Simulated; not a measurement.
# ZnIn (hypothetical): electronic free energy of the static lattice less the lowest against volume, fitted and tested on a withheld row

System: ZnIn (hypothetical), 1 In and 1 Zn in the cell, space group Fm-3m. From the study “ZnIn (hypothetical, Fm-3m): a volume series of phonon spectra”.

Method: DFT PBE, scalar-relativistic, plane waves, PAW. Settings shared by all rows: cutoff 420 eV, 12×12×12 k-mesh, Methfessel-Paxton occupations, smearing width 0.15 eV. Imaginary modes appear at V/V0 = 0.97, 0.985, 1, 1.015, 1.03 and 1.05, so too few stable volumes remain for a free-energy fit. In a metal soft modes also hang on the k-mesh and the smearing, which were not converged here.

Each row is one run; the cell is scaled evenly and the fractional positions agree within 0.0002.

The table, with one value held back (times on 4 threads of Arm Neoverse V2, shared host):

```csv
volume (Å³/atom),electronic free energy of the static lattice less the lowest (meV/atom),time
22.851,2.157,0.77 s
23.205,?,0.82 s
23.912,0.000,0.81 s
24.265,1.745,0.84 s
24.736,5.559,0.81 s
```

What electronic free energy of the static lattice less the lowest should the row at volume = 23.205 Å³/atom hold? Fit a suitable law to the other rows.

**Law.** Energy against volume follows the Birch–Murnaghan form, which is a polynomial in the Eulerian strain: second order (which fixes B′ at 4), a parabola in t = (V/23.912)^(−2/3) − 1. In symbols, E = c0 + c1 t + c2 t², with electronic free energy of the static lattice less the lowest in meV/atom.

**Fit.** Least squares on 4 rows gives c0 = 0.027864, c1 = -114.593 and c2 = 5983.53.

```csv
volume (Å³/atom),t,computed,fit,computed − fit
22.851,0.030719,2.157,2.1542,0.0028
23.912,0,0.000,0.0279,-0.0279
24.265,-0.0097221,1.745,1.7075,0.0375
24.736,-0.022333,5.559,5.5714,-0.0124
```

The slope vanishes at t = 0.009576, so the minimum lies at V = 23.912 × (1 + t)^(−3/2) = 23.57 Å³/atom. There B = V d²E/dV² = (4/9)(1 + t)² (d²E/dt²) / V = 36.8 GPa.

**Prediction.** At volume = 23.205 Å³/atom, t = 0.02021, so the law predicts 0.1559 meV/atom. The computed value is 0.057 meV/atom, 0.0989 below the prediction. The row lies between fitted rows, so this is an interpolation.

So the prediction fails: the law follows the fitted rows but not this one.

[Logs are printed without paths, hosts, clocks, repeated set-up lines and the standing remarks that a program may print on its own settings, such as how far it seeks lower states.]

[Hosts, paths, dates, database ids (printed as entryN), source tags and the programs' standing remarks are cut or masked in the printed files.]

[A step with changed settings may run another functional than the one named; its input shows which.]
